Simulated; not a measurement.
## Quasiparticle gap of ZrSe2 (2H monolayer)

Aim: the quasiparticle gap of ZrSe2 (2H monolayer), starting from PBE.

Main program and level: unnamed code; PBE, then G0W0 on it, plane waves, PAW.

### Step 1. Starting point

The cell holds 3 atoms: 1 Zr and 2 Se. Its edges and angles: a = 3.860 Å, b = 3.860 Å, c = 34.700 Å, α = 90.0°, β = 90.0°, γ = 120.0°. Vacuum lies along c.

As a file:

```cif
data_structure
_symmetry_space_group_name_H-M 'P 1'
_symmetry_Int_Tables_number 1
_cell_length_a 3.8595
_cell_length_b 3.8595
_cell_length_c 34.7000
_cell_angle_alpha 90.000
_cell_angle_beta 90.000
_cell_angle_gamma 120.000
_cell_volume 447.64
loop_
_atom_site_label
_atom_site_type_symbol
_atom_site_fract_x
_atom_site_fract_y
_atom_site_fract_z
_atom_site_occupancy
Zr1 Zr 0.33333 0.66667 0.50000 1
Se2 Se 0.66667 0.33333 0.55430 1
Se3 Se 0.66667 0.33333 0.44570 1
```

The start is a generated structure, not a measured one. The Coulomb interaction is cut off across the vacuum.

### Step 2. Relaxation

Gaps follow bond lengths, so the structure is brought to rest first.

This step: DFT, PBE, plane waves, PAW; PAW set soft_1.

File input.yaml:

```yaml
crystal:
  lattice:
    - [3.85954778, 0.0, 0.0]
    - [-1.92977389, 3.3424664246, 0.0]
    - [0.0, 0.0, 34.7]
  atoms:
    - { symbol: Zr, position: [0.3333333333, 0.6666666667, 0.5] }
    - { symbol: Se, position: [0.6666666667, 0.3333333333, 0.5542993856] }
    - { symbol: Se, position: [0.6666666667, 0.3333333333, 0.4457006144] }
  periodic: [true, true, false]
kpoints:
  mp_grid: { grid: [6, 6, 1] }
hamiltonian:
  xc: pbe
  pseudopotentials: { kind: paw, paw: { folder: soft_1 } }
scf:
  occupations: { method: fermi_dirac, width: 0.02 }
relax:
  f_tol: 0.01
  max_steps: 100
  cell: {}
```

Started as:

```
$ dft run input.yaml --threads 4 --pin off --max-ram 17510MiB --backend cpu --events-out ev --progress --plain --runs-dir out
```

Numbers of over 12 decimals in the logs are rounded to 6 here.

What it wrote:

```text
Engine: dft, aarch64-unknown-linux-gnu
Pseudopotentials: kind: paw
Pseudopotential: Zr, paw, valence charge 12, recommended cutoff 420 eV (normal), soft_1/Zr.paw
Pseudopotential: Se, paw, valence charge 16, recommended cutoff 420 eV (normal), soft_1/Se.paw
Functional definition: PBE
  parameter kappa = 0.804
  parameter beta = 0.066725
  exchange = pbe_x(kappa = kappa, mu = beta*pi^2/3)
  correlation = pbe_c(beta = beta)
Crystal: 3 atoms, lattice volume = 447.644 Å³
Basis set: ecut = 420 eV, 8839 PW (Γ), exchange–correlation on 54×54×480 points (8 copies of the dense FFT grid, shifted against one another)
Bands: 27, of which v1, the nominal top of the filled ones, is band 22 counted from 1 (21 counted from 0)
Symmetry: 12 space group operations
Space group: P-6m2 (ITA 187), of the structure as read, at distance tolerance 7.6e-5 Å
k-points: 7 of 36 (time reversal used)
Non-local potential: Zr, projectors of the file, l = 0: 3, l = 1: 2, l = 2: 2, l = 3: 1
Non-local potential: Se, projectors of the file, l = 0: 2, l = 1: 2, l = 2: 3, l = 3: 1
PAW form: soft (Blöchl's): semilocal exchange-correlation on the pseudo side does not see the compensation charge
PAW one-centre angular grid: Zr, 590 points (default); XC on 64 Gauss nodes
PAW one-centre angular grid: Se, 590 points (default); XC on 64 Gauss nodes
Initial density: superposition of atomic densities (neutral atoms: chi_scale 0, normalization atom)
Initial wavefunctions: pseudopotential atomic-orbital guess
Functional: x = pbe(κ = 0.804, μ = 0.219515), c = pbe(β = 0.066725)
SCF iter   1: F=—  HF=-15125.697577 eV  |F-HF|=—  |Δ(HF+E_count)|=         —  Δρ=1.80e-2  dr2=3.44e0  ethr=3.10e-3  ⟨swp⟩=13.9  Hψ=1128  notcnv=0
preconditioner: auto → Resta (q_TF=auto, 1.853 Å⁻¹)  ε∞=1.9  [insulator: Δε(μ)=1.370 eV  Ē_g=7.510 eV  σ=0.020 eV  W_gap=1.00  n_scr=20 (ndim 8)  ℏωp=7.0 eV  f_vac=0.778  D(μ)=0.00/eV (n_scr^D=0)  ε∞_Penn≈1.9  vacuum switching on, ρ_ref=4.1e-3 e/Å³]
SCF iter   2: F=—  HF=-15125.558201 eV  |F-HF|=—  |Δ(HF+E_count)|=   1.39e-1  Δρ=1.65e-2  dr2=4.97e0  ethr=3.10e-3  ⟨swp⟩=4.7  Hψ=458  notcnv=0  defer=7
SCF iter   3: F=—  HF=-15125.036705 eV  |F-HF|=—  |Δ(HF+E_count)|=   5.21e-1  Δρ=6.79e-3  dr2=3.53e-1  ethr=3.10e-3  ⟨swp⟩=3.0  Hψ=317  notcnv=0  defer=7
SCF iter   4: F=—  HF=-15124.990965 eV  |F-HF|=—  |Δ(HF+E_count)|=   4.57e-2  Δρ=1.89e-3  dr2=1.43e-2  ethr=8.01e-4  ⟨swp⟩=3.1  Hψ=308  notcnv=0  defer=5
SCF iter   5: F=—  HF=-15124.993945 eV  |F-HF|=—  |Δ(HF+E_count)|=   2.98e-3  Δρ=5.31e-4  dr2=1.54e-3  ethr=3.25e-5  ⟨swp⟩=3.0  Hψ=410  notcnv=0  defer=5
SCF iter   6: F=—  HF=-15124.994128 eV  |F-HF|=—  |Δ(HF+E_count)|=   1.83e-4  Δρ=2.76e-4  dr2=7.55e-4  ethr=3.50e-6  ⟨swp⟩=3.0  Hψ=403  notcnv=0  defer=5
SCF iter   7: F=—  HF=-15124.993923 eV  |F-HF|=—  |Δ(HF+E_count)|=   2.05e-4  Δρ=9.54e-5  dr2=9.54e-5  ethr=1.71e-6  ⟨swp⟩=3.4  Hψ=376  notcnv=0  defer=5
SCF iter   8: F=—  HF=-15124.993939 eV  |F-HF|=—  |Δ(HF+E_count)|=   1.62e-5  Δρ=8.38e-6  dr2=3.42e-7  ethr=2.17e-7  ⟨swp⟩=3.1  Hψ=374  notcnv=0  defer=5
SCF iter   9: F=-15124.993939 eV  HF=-15124.993939 eV  |F-HF|=9.36e-9  |Δ(HF+E_count)|=   1.22e-7  Δρ=2.28e-6  dr2=2.71e-8  ethr=2.27e-10  ⟨swp⟩=7.3  Hψ=850  notcnv=0
SCF 1 converged in 9 iterations: F = -15124.993939 eV  dr2 = 2.71e-8
  greatest PAW one-centre occupation: 1.000 electrons in one spin orbital (limit 2), on the Se atom at site 2 (counted from 0), in its partial waves of l = 2
relax step   1: F+E_penalty+E_count = -15124.99393916 eV  Δ(F+E_penalty+E_count) = +0.000e0 eV  max|allowed force component| = 2.223e0 eV/Å  Δτ_max = 0.0000 Å  P = -5.473 N/m  Ω = 447.644 Å³  fix = [c, alpha, beta]  reactions: c +0.000 N/m  (9 SCF iters, dr2 threshold 1.00e-7 eV, accepted)
[...]
relax step   2: F+E_penalty+E_count = -15125.57668825 eV  Δ(F+E_penalty+E_count) = -5.827e-1 eV  max|allowed force component| = 3.828e-1 eV/Å  Δτ_max = 0.1966 Å  P = -3.486 N/m  Ω = 442.472 Å³  energy of the carried Pulay correction = +3.365e-5 eV  fix = [c, alpha, beta]  reactions: c +0.000 N/m  (7 SCF iters, dr2 threshold 3.00e-7 eV, accepted)
[...]
relax step   3: F+E_penalty+E_count = -15125.66714514 eV  Δ(F+E_penalty+E_count) = -9.046e-2 eV  max|allowed force component| = 2.423e-1 eV/Å  Δτ_max = 0.0259 Å  P = -0.380 N/m  Ω = 418.749 Å³  energy of the carried Pulay correction = +1.931e-4 eV  fix = [c, alpha, beta]  reactions: c +0.000 N/m  (7 SCF iters, dr2 threshold 3.00e-7 eV, accepted)
[...]
relax step   4: F+E_penalty+E_count = -15125.67537503 eV  Δ(F+E_penalty+E_count) = -8.230e-3 eV  max|allowed force component| = 2.105e-2 eV/Å  Δτ_max = 0.0283 Å  P = +0.066 N/m  Ω = 412.030 Å³  energy of the carried Pulay correction = +2.399e-4 eV  fix = [c, alpha, beta]  reactions: c +0.000 N/m  (6 SCF iters, dr2 threshold 3.00e-7 eV, accepted)
[...]
relax step   5: F+E_penalty+E_count = -15125.67546932 eV  Δ(F+E_penalty+E_count) = -9.430e-5 eV  max|allowed force component| = 7.901e-4 eV/Å  Δτ_max = 0.0025 Å  P = -0.004 N/m  Ω = 412.836 Å³  energy of the carried Pulay correction = +2.343e-4 eV  fix = [c, alpha, beta]  reactions: c +0.000 N/m  (5 SCF iters, dr2 threshold 2.77e-8 eV, accepted)
[...]
relax step   6: F+E_penalty+E_count = -15125.67515861 eV  Δ(F+E_penalty+E_count) = +3.107e-4 eV  max|allowed force component| = 6.617e-4 eV/Å  Δτ_max = 0.0000 Å  P = -0.003 N/m  Ω = 412.836 Å³  fix = [c, alpha, beta]  reactions: c +0.000 N/m  stress off target by 3.01e-3 N/m on what of the cell is left free  SCF on the basis re-selected at this cell (its energy is not comparable with the rows above)  (7 SCF iters)
basis re-selected at this cell: Δ(F+E_penalty+E_count) = +3.107e-4 eV, ΔP = +0.001 N/m vs the last step (what re-selecting the basis moved, of the pressure what is left beyond the Pulay correction that the steps carried, after the strain that the cell walked since its last selection, with what the two solves' SCF thresholds leave and, on support functions, any second-order correction that the steps lacked; it is no measure of the basis error at this ecutwfc). The dense FFT grid was sized anew with the basis: this SCF ran on 25×25×240 points, the steps before it on 27×27×240, so part of this shift can come from that change (see relax.cell in the input reference). [rest of the remark cut]
SCF converged after 7 iterations
Free energy (F): -15125.675159 eV
Harris-Foulkes:  -15125.675159 eV  (|F-HF|=1.26e-10)
Internal energy: -15125.675159 eV  (E = F + TS)
E sigma→0 (E₀):  -15125.675159 eV
Fermi energy:    -5.922688 eV
--- Per-component energies (eV) ---
  E_band       = -1527.643689
  E_kinetic    = 536.747481
  E_local      = -108060.626052  (includes V_loc(G=0)·N_el)
  E_nonlocal   = -635.448236
  E_hartree    = 53732.947951
  E_xc         = -325.373374
  E_vxc        = -364.042168  (∫ρ·V_xc dr)
  E_paw        = -7223.625692  (= ΣΔE_a)
  E_vpaw       = -470.170374  (= ΣTr[D̂ρ^β])
  E_aug_tail   = -0.000764  (compensation charges beyond the density's cutoff)
  E_ewald      = 46849.703526
  E_smearing   = -0.000000  (= −TS)
  E_closure    = -0.000000  (closes the sum)
  Σ components = -15125.675159   (vs F -15125.675159, Δ=0.00e0)
--- Forces (eV/Å), atoms counted from 1 ---
  atom   1  Zr    -0.00000000     0.00000000     0.00000000
  atom   2  Se    -0.00000000    -0.00000000    -0.00066165
  atom   3  Se    -0.00000000    -0.00000000     0.00066165
  max |Σ_I F_I| component: 1.97e-17 eV/Å
--- 2D stress c σ (N/m, compression-positive) ---
       -0.003013      -0.000000      -0.000000
        0.000000      -0.003013       0.000000
        0.000000       0.000000       0.000000
  P = ½ c Tr σ = -0.0030 N/m
--- Relaxed structure (5 steps of the walk, 5 accepted, 1 SCFs on fresh bases) ---
  F+E_penalty+E_count = -15125.67515861 eV   max|allowed force component| = 6.617e-4 eV/Å   (the final SCF, on the basis selected at the relaxed cell)
  cell:  # Å, volume = 412.8357 Å³
    - [3.706454, 0, 0.0]
    - [-1.853227, 3.209883, 0.0]
    - [0.0, 0.0, 34.7]
  atoms:
    - { symbol: Zr, position: [0.333333, 0.666667, 0.500000] }
    - { symbol: Se, position: [0.666667, 0.333333, 0.548631] }
    - { symbol: Se, position: [0.666667, 0.333333, 0.451369] }
```

It took 8.6 s on 4 threads of Arm Neoverse V2, shared host; peak memory 0.68 GiB; 32 s of CPU time.

Relaxation path:

| step | energy less that of the first step (eV) | largest force component (eV/Å) | volume (Å³) |
| --- | --- | --- | --- |
| 1 | 0.0000 | 2.2228 | 447.64 |
| 2 | -0.5827 | 0.3828 | 442.47 |
| 3 | -0.6732 | 0.2423 | 418.75 |
| 4 | -0.6814 | 0.0210 | 412.03 |
| 5 | -0.6815 | 0.0008 | 412.84 |
| 6* | -0.6812 | 0.0007 | 412.84 |

Relaxation steps marked * repeat the geometry before them on a plane-wave basis chosen anew for their cell, so energy and pressure can jump there.

The run keeps the 12 symmetry operations that it works with, so distortions that break them were not tested.

| cell as run | before | after | change |
| --- | --- | --- | --- |
| a (Å) | 3.860 | 3.706 | -4.0 % |
| b (Å) | 3.860 | 3.706 | -4.0 % |

The atoms that moved most (Å, along periodic axes as changes of fractional coordinates times the final cell, across vacuum about the mean position):

| atom | dx | dy | dz | length |
| --- | --- | --- | --- | --- |
| Se3 | 0.000 | 0.000 | 0.197 | 0.197 |
| Se2 | 0.000 | 0.000 | -0.197 | 0.197 |

The relaxed structure:

```xyz
3
Lattice="3.7065 0.0000 0.0000 -1.8532 3.2099 0.0000 0.0000 0.0000 34.7000" Properties=species:S:1:pos:R:3
Zr    0.0000    2.1399   17.3500
Se    1.8532    1.0700   19.0375
Se    1.8532    1.0700   15.6625
```

### Step 3. The PBE band structure

The cheap functional maps the bands first; the places of the edges decide which points the dearer methods must see.

The cell differs from the one that the last finished run ended in (c 34.700 → 29.900 Å).

File input.yaml:

```yaml
crystal:
  lattice:
    - [3.706453634, 0.0, 0.0]
    - [-1.853226817, 3.209883005, 0.0]
    - [0.0, 0.0, 29.9]
  atoms:
    - { symbol: Zr, position: [0.3333333333, 0.6666666667, 0.5] }
    - { symbol: Se, position: [0.6666666667, 0.3333333333, 0.5564375631] }
    - { symbol: Se, position: [0.6666666667, 0.3333333333, 0.4435624369] }
  periodic: [true, true, false]
kpoints:
  mp_grid: { grid: [6, 6, 1] }
  band_path:
    path:
      - [0, 0, 0]
      - [0.5, 0, 0]
      - [0.3333333333333, 0.3333333333333, 0]
      - [0, 0, 0]
    npoints: 10
hamiltonian:
  xc: pbe
  pseudopotentials: { kind: paw, paw: { folder: soft_1 } }
scf:
  occupations: { method: fermi_dirac, width: 0.02 }
  n_extra_bands: 5
output:
  eigenvalues: true
  forces: true
  stress: true
  write_density: true
  write_potential: true
  elf: true
  volumetric_format: npy
```

What it wrote:

```text
[...]
Crystal: 3 atoms, lattice volume = 355.729 Å³
Basis set: ecut = 420 eV, 6999 PW (Γ), exchange–correlation on 50×50×400 points (8 copies of the dense FFT grid, shifted against one another)
Bands: 27, of which v1, the nominal top of the filled ones, is band 22 counted from 1 (21 counted from 0)
Symmetry: 12 space group operations
[...]
k-points: 7 of 36 (time reversal used)
[...]
SCF iter   1: F=—  HF=-15126.159667 eV  |F-HF|=—  |Δ(HF+E_count)|=         —  Δρ=1.80e-2  dr2=1.83e0  ethr=3.10e-3  ⟨swp⟩=13.3  Hψ=1179  notcnv=0
[...]
SCF iter   8: F=-15125.675162 eV  HF=-15125.675162 eV  |F-HF|=2.72e-9  |Δ(HF+E_count)|=   2.68e-7  Δρ=5.91e-6  dr2=7.56e-8  ethr=2.27e-10  ⟨swp⟩=22.3  Hψ=2007  notcnv=0
SCF 1 converged in 8 iterations: F = -15125.675162 eV  dr2 = 7.56e-8
[...]
NSCF: frozen V_eff on 31 k-points
SCF converged after 8 iterations
Free energy (F): -15125.675162 eV
[...]
Internal energy: -15125.675162 eV  (E = F + TS)
E sigma→0 (E₀):  -15125.675162 eV
Fermi energy:    -5.922476 eV
[...]
--- Forces (eV/Å), atoms counted from 1 ---
  atom   1  Zr     0.00000000    -0.00000000    -0.00000000
  atom   2  Se     0.00000000    -0.00000000    -0.00069336
  atom   3  Se     0.00000000    -0.00000000     0.00069336
  max |Σ_I F_I| component: 7.63e-17 eV/Å
--- 2D stress c σ (N/m, compression-positive) ---
       -0.002934       0.000000       0.000000
        0.000000      -0.002934       0.000000
        0.000000       0.000000       0.000000
  P = ½ c Tr σ = -0.0029 N/m
--- Band table (eV; the first three rows and the last of 7) ---
  k-point 0: bands = [... 18 lower, -7.4938, -6.6790, -6.6003, -6.6003, -4.2903, -2.7575, -2.7575, -2.6267, ... 1 higher]
  k-point 1: bands = [... 18 lower, -7.5617, -7.2824, -7.0136, -6.3892, -4.7492, -2.8733, -2.8367, -2.8148, ... 1 higher]
  k-point 2: bands = [... 18 lower, -8.6397, -7.6268, -6.8844, -6.6372, -5.4702, -2.9096, -2.6155, -2.2528, ... 1 higher]
  k-point 6: bands = [... 18 lower, -8.7587, -8.5635, -7.7989, -6.9168, -4.8085, -3.5147, -1.8066, -1.7622, ... 1 higher]
```

The job ended after 3.9 s (4 threads; peak memory 0.64 GiB; 15 s of CPU time).

This step gave:

- filled bands: 22
- gap: 0.7959 eV
- valence top at: k = (0.100, 0.100, 0.000)
- conduction bottom at: k = (0.400, 0.000, 0.000)
- least direct gap: 1.096 eV
- cell height: 29.9 Å
- thickness between outer atoms: 3.375 Å
- ionisation potential (top face): 6.308 eV
- electron affinity (top face): 5.512 eV

The gap is indirect, with the least direct gap 0.30 eV higher.

Electronic bands along the path, in eV, zero at the top of the highest nominally filled band:

| point | band 19 | band 20 | band 21 | band 22 | band 23 | band 24 | band 25 | band 26 |
| --- | --- | --- | --- | --- | --- | --- | --- | --- |
| Γ | -1.19 | -0.37 | -0.29 | -0.29 | 2.02 | 3.55 | 3.55 | 3.68 |
| halfway | -1.82 | -1.04 | -0.77 | -0.21 | 1.12 | 3.40 | 3.55 | 3.69 |
| M | -2.41 | -1.57 | -0.42 | -0.41 | 0.85 | 3.53 | 3.85 | 4.43 |
| halfway | -2.36 | -1.57 | -1.32 | -0.47 | 1.15 | 3.29 | 4.08 | 4.61 |
| K | -2.45 | -2.26 | -1.49 | -0.61 | 1.50 | 2.79 | 4.50 | 4.55 |
| halfway | -1.99 | -1.43 | -0.93 | -0.07 | 1.02 | 3.27 | 3.64 | 3.68 |
| Γ | -1.19 | -0.37 | -0.29 | -0.29 | 2.02 | 3.55 | 3.55 | 3.68 |

Electrostatic potential energy in the ca plane at fractional y = 0.333, with atoms of Se within 0.2 Å of it. With pseudopotentials it is smooth inside the atoms' cores, unlike the true potential.

Values in eV, 6 rows by 16 columns, each cell a mean:
```
  0   0   0   0   0   0  -7 -17  -8  -7 -16 -10  -1   0   0   0
  0   0   0   0   0   0 -13  -7 -12  -8 -10 -14  -1   0   0   0
  0   0   0   0   0   0 -12 -12 -11  -7 -14 -14  -1   0   0   0
  0   0   0   0   0   0  -4 -12  -8  -8 -11  -6   0   0   0   0
  0   0   0   0   0   0  -1  -3 -11 -13  -4  -1   0   0   0   0
  0   0   0   0   0   0  -1  -4 -10 -11  -4  -2   0   0   0   0
```
Columns run along c (16.0 Å, from fractional 0.20 to 0.74 of the cell; values clipped at the 3rd and 97th percentile), rows up along a (3.7 Å). Atoms in or near the plane, at fractional coordinates: Se at (0.56, 0.67), Se at (0.44, 0.67).

ELF in the ca plane at fractional y = 0.333, with atoms of Se within 0.2 Å of it. It is the smooth field of the valence electrons, not physical close to the nuclei.

Ten even steps from '0' (0.00) to '9' (0.87), each cell a mean:
```
00000000000000146888888411488888864200000000
00000000000001368998788632688789986410000000
00000000000002479995247633674249997520000000
00000000000002579994147633674149997520000000
00000000000001468997678632687679986410000000
00000000000000246888888521488888874200000000
00000000000000012466775211256766431000000000
00000000000000000012221122112221000000000000
00000000000000000011221122112211000000000000
00000000000000002356664211146665321000000000
```
Columns run along c (16.0 Å, from fractional 0.20 to 0.74 of the cell), rows up along a (3.7 Å). Atoms in or near the plane, at fractional coordinates: Se at (0.56, 0.67), Se at (0.44, 0.67).

[end of part 1 of 2]

[Paths, hosts, dates, memory and timing lines, banners, echoed tables and standing remarks are left out of the program output.]

[Logs are printed without paths, hosts, clocks, repeated set-up lines and the standing remarks that a program may print on its own settings, such as how far it seeks lower states.]

[Runs of the session that timed out or met a known fault of the program may be left out.]

[Cells called generated may have been cut or substituted from an entry of the Crystallography Open Database or the Materials Project.]

[Hosts, paths, dates, database ids (printed as entryN), source tags and the programs' standing remarks are cut or masked in the printed files.]
